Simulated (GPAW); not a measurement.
# N K-edge XANES of rock-salt (TiN)₁₋ₓ(ZrN)ₓ at x = 0.5

What does the N K edge look like in rock-salt (TiN)₁₋ₓ(ZrN)ₓ at x = 0.5?

Calculated with GPAW 26.7.0; X-ray absorption from dipole matrix elements to empty bands, plane-wave PAW LDA.

**1. Starting point**

The cell holds 16 atoms: 4 Zr, 8 N and 4 Ti. Its edges and angles: a = 6.235 Å, b = 6.235 Å, c = 6.235 Å, α = 60.0°, β = 60.0°, γ = 60.0°. 16-atom rock-salt cell, 4 of 8 Ti sites taken by Zr at random, lattice constants typed for the ends and interpolated (Vegard).

Coordinates:

```cif
data_structure
_symmetry_space_group_name_H-M 'P 1'
_symmetry_Int_Tables_number 1
_cell_length_a 6.2353
_cell_length_b 6.2353
_cell_length_c 6.2353
_cell_angle_alpha 60.000
_cell_angle_beta 60.000
_cell_angle_gamma 60.000
_cell_volume 171.42
loop_
_atom_site_label
_atom_site_type_symbol
_atom_site_fract_x
_atom_site_fract_y
_atom_site_fract_z
_atom_site_occupancy
Zr1 Zr 0.99812 0.99932 0.00069 1
N2 N 0.75156 0.25012 0.24697 1
Ti3 Ti 0.00009 0.99768 0.50039 1
N4 N 0.74708 0.25006 0.74858 1
Zr5 Zr 0.00269 0.49941 0.99923 1
N6 N 0.74652 0.74974 0.25383 1
Ti7 Ti 0.99952 0.49993 0.50035 1
N8 N 0.75321 0.74926 0.75054 1
Ti9 Ti 0.50204 0.99728 0.99563 1
N10 N 0.25422 0.25040 0.25128 1
Ti11 Ti 0.50023 0.99969 0.50070 1
N12 N 0.24732 0.25199 0.75078 1
Zr13 Zr 0.49840 0.50159 0.00387 1
N14 N 0.25060 0.75405 0.24637 1
Zr15 Zr 0.49749 0.49839 0.50138 1
N16 N 0.24693 0.75130 0.74929 1
```

**2. Relaxation**

The cell was built by hand, so its atoms are relaxed first: near-edge features follow bond lengths closely.

The input, relax.py:

```python
import numpy as np
from ase import Atoms
from ase.parallel import parprint, paropen
from gpaw import GPAW, PW, FermiDirac, Mixer, MixerDif, setup_paths
from ase.optimize import BFGS

atoms = Atoms('ZrNTiNZrNTiNTiNTiNZrNZrN',
    cell=[[0, 4.409, 4.409],
     [4.409, 0, 4.409],
     [4.409, 4.409, 0]],
    scaled_positions=[[0.998124, 0.999319, 0.00069],
     [0.75156, 0.250123, 0.246966],
     [0.000093, 0.997676, 0.500388],
     [0.747075, 0.250056, 0.748582],
     [0.002695, 0.499412, 0.999235],
     [0.746518, 0.749735, 0.253827],
     [0.999519, 0.499931, 0.500354],
     [0.753206, 0.749256, 0.750542],
     [0.502042, 0.997285, 0.995632],
     [0.254222, 0.250399, 0.251276],
     [0.500226, 0.999693, 0.500695],
     [0.247321, 0.251991, 0.750783],
     [0.498404, 0.501586, 0.003871],
     [0.250598, 0.754053, 0.246367],
     [0.49749, 0.498389, 0.501384],
     [0.246932, 0.751296, 0.749292]],
    pbc=True)
atoms.calc = GPAW(legacy_gpaw=True, mode=PW(500, force_complex_dtype=True), xc='LDA', setups={},
    kpts={'size': (4, 4, 4), 'gamma': True}, occupations=FermiDirac(0.08),
    charge=0, mixer=Mixer(0.1, 5, 50), maxiter=150,
    convergence={'density': 0.0001, 'eigenstates': 1e-6}, txt='relax.txt')
steps = []
opt = BFGS(atoms, logfile='-')
opt.attach(lambda: steps.append([atoms.get_potential_energy(), float(np.linalg.norm(atoms.get_forces(), axis=1).max())]))
done = opt.run(fmax=0.05, steps=30)
out = dict(done=bool(done), steps=steps, frac=atoms.get_scaled_positions().tolist())
import json
with paropen('out.json', 'w') as f:
    json.dump(out, f)
```

Launch:

```
> OMP_NUM_THREADS=1 mpirun -n 4 gpaw python relax.py
```

Numbers of over 12 decimals in the logs are rounded to 6 here.

What it wrote:

```text
Input parameters:
  convergence: {density: 0.0001,
                eigenstates: 1e-06}
  kpts: {gamma: True,
         size: (4, 4, 4)}
  maxiter: 150
  mixer: {backend: pulay,
          beta: 0.1,
          method: separate,
          nmaxold: 5,
          weight: 50}
  mode: {ecut: 500.0,
         force_complex_dtype: True,
         name: pw}
  occupations: {fixmagmom: False,
                name: fermi-dirac,
[...]
Forces in eV/Ang:
[...]
14 Zr   -0.00327   -0.00284    0.01803
 15 N     0.00225    0.01608   -0.01291
Step     Time          Energy          fmax
BFGS:    0 02:01:28     -161.922306        1.049560
BFGS:    1 02:02:43     -161.998121        0.828118
BFGS:    2 02:04:30     -162.126656        0.125167
BFGS:    3 02:05:36     -162.129842        0.113427
BFGS:    4 02:06:38     -162.131167        0.073073
BFGS:    5 02:07:38     -162.132019        0.040001
[key lines of the parts left out:]
Converged after 7 iterations.
Dipole moment: (0.534550, 0.602580, 0.594351) |e|*Ang
Free energy:   -162.132019
Fermi level: 12.35912
```

Run time: 9.1 min. Hardware: 4 MPI ranks of Arm Neoverse V1, shared host; peak memory 0.44 GiB.

In 5 steps the energy fell by 209 meV (energies extrapolated to zero smearing) and the largest force to 0.040 eV/Å. Atom 2 (N; the text counts from 1, the script from 0) is among those that moved most, by 0.08 Å.

**3. The field without a hole**

The ground state comes first: it tells whether the system has a gap, which decides how the excited electron is treated.

The input, scf.py:

```python
import numpy as np
from ase import Atoms
from ase.parallel import parprint, paropen
from gpaw import GPAW, PW, FermiDirac, Mixer, MixerDif, setup_paths
from gpaw.test import gen
setup_paths.insert(0, '.')
gen('N', name='nch1s', xcname='LDA', corehole=(1, 0, 0), write_xml=True)
from gpaw.mpi import world
world.barrier()

atoms = Atoms('ZrNTiNZrNTiNTiNTiNZrNZrN',
    cell=[[0, 4.409, 4.409],
     [4.409, 0, 4.409],
     [4.409, 4.409, 0]],
    scaled_positions=[[0.9993001, 0.0002058, 0.9998423],
     [0.7495998, 0.2392773, 0.2608938],
     [0.9995345, 0.9987943, 0.5003272],
     [0.7547404, 0.2445485, 0.7445136],
     [0.0000287, 0.4993157, 0.0007687],
     [0.7442685, 0.7554895, 0.2554973],
     [0.9985192, 0.5014534, 0.5018493],
     [0.7503212, 0.7604851, 0.7391391],
     [0.5012479, 0.998854, 0.9974602],
     [0.2500215, 0.2393323, 0.2608761],
     [0.4998563, 0.9999695, 0.5003698],
     [0.2549382, 0.2446851, 0.7444902],
     [0.5000187, 0.5007365, 0.9996518],
     [0.244369, 0.7561067, 0.2548395],
     [0.4995804, 0.5001887, 0.5000154],
     [0.2496739, 0.7606853, 0.7393384]],
    pbc=True)
atoms.calc = calc = GPAW(legacy_gpaw=True, mode=PW(500, force_complex_dtype=True), xc='LDA', setups={3: 'nch1s'},
    kpts={'size': (4, 4, 4), 'gamma': True}, occupations=FermiDirac(0.05),
    charge=0, mixer=Mixer(0.1, 5, 50), maxiter=150,
    convergence={'density': 0.0001, 'eigenstates': 1e-6}, txt='scf.txt')
energy = atoms.get_potential_energy() + calc.get_reference_energy()
ef = calc.get_fermi_level()
out = dict(energy=energy, fermi=ef, forces=atoms.get_forces().tolist())
parprint(f'all-electron energy {energy:.4f} eV, Fermi level {ef:.4f} eV')
ev = np.array([[calc.get_eigenvalues(k, s) for k in range(len(calc.get_ibz_k_points()))] for s in range(calc.get_number_of_spins())])
out['homo'], out['lumo'], out['counts'] = ev[ev < ef].max(), ev[ev > ef].min(), sorted(set((ev < ef).sum((0, 2)).tolist()))
out['filled'] = (ev[:, 0] < ef).sum(1).tolist()
import json
with paropen('out.json', 'w') as f:
    json.dump(out, f)
```

Launch:

```
> OMP_NUM_THREADS=1 mpirun -n 4 gpaw python scf.py
```

What it wrote:

```text
Input parameters:
  convergence: {density: 0.0001,
                eigenstates: 1e-06}
  kpts: {gamma: True,
         size: (4, 4, 4)}
  maxiter: 150
  mixer: {backend: pulay,
          beta: 0.1,
          method: separate,
          nmaxold: 5,
          weight: 50}
  mode: {ecut: 500.0,
         force_complex_dtype: True,
         name: pw}
  occupations: {fixmagmom: False,
                name: fermi-dirac,
                width: 0.05}
  setups: {3: nch1s}

Initialize ...

[... PAW data sets ...]

Reference energy: -495609.042568  # eV

Spin-paired calculation

[... convergence settings ...]
Symmetries present (total): 1
  [... symmetry matrices ...]

64 k-points: 4 x 4 x 4 Monkhorst-Pack grid + [1/8,1/8,1/8]
36 k-points in the irreducible part of the Brillouin zone
       k-points in crystal coordinates                weights
   0:     0.00000000    0.00000000    0.00000000          1/64
   1:     0.00000000    0.00000000    0.25000000          2/64
   2:     0.00000000    0.00000000    0.50000000          1/64
   3:     0.00000000    0.25000000   -0.25000000          2/64
   4:     0.00000000    0.25000000    0.00000000          2/64
   5:     0.00000000    0.25000000    0.25000000          2/64
   6:     0.00000000    0.25000000    0.50000000          2/64
   7:     0.00000000    0.50000000    0.00000000          1/64
   8:     0.00000000    0.50000000    0.25000000          2/64
   9:     0.00000000    0.50000000    0.50000000          1/64
          ...
  35:     0.50000000    0.50000000    0.50000000          1/64

Wave functions: Plane wave expansion
  Cutoff energy: 500.000 eV
  Number of coefficients (min, max): 4285, 4360
  Pulay-stress correction: 0.000000 eV/Ang^3 (de/decut=0.000000)
  Using FFTW library
  Wavefunction extrapolation:
    Improved wavefunction reuse through dual PAW basis

Occupation numbers: Fermi-Dirac:
  width: 0.0500  # eV

Eigensolver
   Davidson(niter=2)

Densities:
  Coarse grid: 35*35*35 grid
  Fine grid: 70*70*70 grid
  Total Charge: 0.000000

Density mixing:
  Method: separate
  Backend: pulay
  Linear mixing parameter: 0.1
  old densities: 5
  Width of damping distribution: 1.1
  Damping of long wavelength oscillations: 50

[... Hamiltonian set-up ...]
Number of atoms: 16
Number of atomic orbitals: 136
Number of bands in calculation: 86
Number of valence electrons: 136
Bands to converge: occupied

... initialized

Initializing position-dependent things.

Density initialized from atomic densities
Creating initial wave functions:
  86 bands from LCAO basis set

                      Ti

                 Ti   N    Ti
               N  Zr Ti
                 N    Zr

          N    Zr    N
              N

               N
         N
       Zr

Atomic positions and initial magnetic moments

Positions:
   0 Zr     4.409212    8.814219    4.406822    ( 0.0000,  0.0000,  0.0000)
   1 N      2.205254    4.455266    4.359959    ( 0.0000,  0.0000,  0.0000)
   2 Ti     6.609627    6.612890    8.810632    ( 0.0000,  0.0000,  0.0000)
   3 N      4.360775    6.610211    4.405865    ( 0.0000,  0.0000,  0.0000)
   4 Zr     2.204872    0.003516    2.201609    ( 0.0000,  0.0000,  0.0000)
   5 N      4.457441    4.407967    6.612433    ( 0.0000,  0.0000,  0.0000)
   6 Ti     4.423562    6.615125    6.613379    ( 0.0000,  0.0000,  0.0000)
[...]
13 N      4.457262    2.201010    4.411097    ( 0.0000,  0.0000,  0.0000)
  14 Zr     4.409900    4.407218    4.407982    ( 0.0000,  0.0000,  0.0000)
  15 N      6.613604    4.360555    4.454674    ( 0.0000,  0.0000,  0.0000)

Unit cell:
           periodic     x           y           z      points  spacing
  1. axis:    yes    0.000000    4.409000    4.409000    35     0.1455
  2. axis:    yes    4.409000    0.000000    4.409000    35     0.1455
  3. axis:    yes    4.409000    4.409000    0.000000    35     0.1455

  Lengths:   6.235268   6.235268   6.235268
  Angles:   60.000000  60.000000  60.000000

Effective grid spacing dv^(1/3) = 0.1587

iter:   1  -176.710023
iter:   2  -167.575905   -0.37  -0.97
iter:   3  -162.018249   +0.12  -1.10
iter:   4  -162.101929   -0.93  -1.52
iter:   5  -162.192346   -1.71  -1.53
iter:   6  -162.081842   -1.21  -1.61
iter:   7  -162.032909   -2.42  -2.23
iter:   8  -162.025779c  -3.06  -2.59
iter:   9  -162.016498c  -2.91  -2.62
iter:  10  -162.016450c  -3.31  -3.01
iter:  11  -162.015800c  -4.23  -3.05
iter:  12  -162.015242c  -4.27  -3.15
iter:  13  -162.015190c  -4.77  -3.42
iter:  14  -162.015208c  -4.97  -3.60
iter:  15  -162.015177c  -5.44  -3.73
iter:  16  -162.015175c  -5.98  -3.93
iter:  17  -162.015183c  -6.06c -4.12c

Converged after 17 iterations.

Dipole moment: (0.533767, 0.601750, 0.593566) |e|*Ang

Energy contributions relative to reference atoms: (reference = -495609.042568)

Kinetic:        +97.419905
Potential:     -104.152706
External:        +0.000000
XC:            -155.635843
Entropy (-ST):   -0.099823
Local:           +0.403372
SIC:             +0.000000
--------------------------
Free energy:   -162.065094
Extrapolated:  -162.015183

Showing only first 2 kpts
 Kpt  Band  Eigenvalues  Occupancy
  0    66     10.10815    2.00000
  0    67     11.85868    1.99990
  0    68     11.85922    1.99990
  0    69     11.86428    1.99989

  1    66     10.45314    2.00000
  1    67     12.23181    1.84102
  1    68     12.24070    1.81297
  1    69     12.32575    1.27774

Fermi level: 12.35428

No gap
No difference between direct/indirect transitions

Forces in eV/Ang:
  0 Zr   -0.00499    0.01057    0.01396
  1 N    -0.00772   -0.00572    0.00613
  2 Ti    0.02289   -0.00202   -0.00446
  3 N     0.00251    0.01362    0.01930
  4 Zr   -0.00934   -0.03891    0.00939
  5 N    -0.00312   -0.00198    0.00114
  6 Ti    0.00941   -0.00177    0.00224
[...]
13 N    -0.00526    0.01701   -0.02136
 14 Zr   -0.00411   -0.00306    0.00973
 15 N     0.00319    0.00876   -0.00840
Scalar-relativistic atomic LDA calculation for N (Nitrogen, Z=7)
Core hole in 1s state (1s occupation: 2.0)
300 radial gridpoints.
|------------------------------------------------|
|------------------------------------------------|
[... the atom generator's iteration count ...]

Energy contributions:
-------------------------
Kinetic:      +53.816217
XC:            -6.142385
Potential:   -101.727472
-------------------------
Total:        -54.053639

state      eigenvalue         ekin         rmax
-----------------------------------------------
1s^2.0 :   -14.019608    21.782698        0.149
2s^2.0 :    -0.676924     2.368146        1.016
2p^3.0 :    -0.265967     1.838177        0.965
-----------------------------------------------
(units: Bohr and Hartree)

Generating PAW setup
Kinetic energy of the core from tauc = 43.592016
Cutoffs:
rc(s)=1.140
rc(p)=1.000
rc(d)=1.090
rc(vbar)=1.120
rc(comp)=1.090
rc(nct)=1.140

Kinetic energy of the core states: 43.565395
Charge: 0.0
Core electrons: 2.0
Valence electrons: 5.0
Pseudo-core charge: 0.013034
Shape function alpha=8.417
Pseudo-electron charge 5.012684
state    eigenvalue         norm
--------------------------------
2s(2) :    -0.676924     1.071713
*s    :     0.323076
2p(3) :    -0.265967     0.952074
*p    :     0.734033
*d    :     0.000000
--------------------------------

Diagonalizing with gridspacing h=0.050

state   all-electron     PAW
-------------------------------
2s:      -0.676924    -0.677975
2p:      -0.265967    -0.268121
*d:                    0.048644
*f:                    0.076426
-------------------------------
all-electron energy -495771.0578 eV, Fermi level 12.3543 eV
```

It took 2.8 min on 4 MPI ranks; peak memory 0.43 GiB.

The mesh shows no gap, so the system is treated as a metal and the core electron is put at the Fermi level (neutral cell).

**4. Cell without a hole, the energy reference**

The photon energy needs a difference of total energies, so the cell and mesh of the coming hole run are first run without a hole.

Changes to scf.py since step 3:

```diff
@@ -32,3 +32,3 @@
 atoms.calc = calc = GPAW(legacy_gpaw=True, mode=PW(500, force_complex_dtype=True), xc='LDA', setups={3: 'nch1s'},
-    kpts={'size': (4, 4, 4), 'gamma': True}, occupations=FermiDirac(0.05),
+    kpts={'size': (4, 4, 4), 'gamma': True}, occupations=FermiDirac(0.1),
     charge=0, mixer=Mixer(0.1, 5, 50), maxiter=150,
```

What it wrote:

```text
Input parameters:
  convergence: {density: 0.0001,
                eigenstates: 1e-06}
  kpts: {gamma: True,
         size: (4, 4, 4)}
  maxiter: 150
  mixer: {backend: pulay,
          beta: 0.1,
          method: separate,
          nmaxold: 5,
          weight: 50}
  mode: {ecut: 500.0,
         force_complex_dtype: True,
         name: pw}
  occupations: {fixmagmom: False,
                name: fermi-dirac,
[...]
2s(2) :    -0.676924     1.071713
*s    :     0.323076
2p(3) :    -0.265967     0.952074
*p    :     0.734033
*d    :     0.000000
--------------------------------

Diagonalizing with gridspacing h=0.050

state   all-electron     PAW
-------------------------------
2s:      -0.676924    -0.677975
2p:      -0.265967    -0.268121
*d:                    0.048644
*f:                    0.076426
-------------------------------
all-electron energy -495771.0881 eV, Fermi level 12.3589 eV
[key lines of the parts left out:]
Converged after 18 iterations.
Dipole moment: (0.535054, 0.603133, 0.594829) |e|*Ang
Free energy:   -162.184483
Fermi level: 12.35892
```

Elapsed: 2.9 min, on 4 MPI ranks; peak memory 0.43 GiB.

Reference energy: -495771.088 eV with the cores included.

(Part 1 of 3 ends here.)

[Banner, clock and machine lines of the logs are left out without a mark of their own.]

[Logs are printed without paths, hosts, clocks, repeated set-up lines and the standing remarks that a program may print on its own settings, such as how far it seeks lower states.]

[Hosts, paths, dates, database ids (printed as entryN), source tags and the programs' standing remarks are cut or masked in the printed files.]

[Lists of maxima count a maximum above −3 eV only where it reaches 4 % of the highest in the window and stands out from its surroundings by 2 % of it (1.5 % where it reaches 55 %); shoulders and weaker maxima are passed over, and of the rest the first, up to two pre-edge ones and the few strongest are named.]
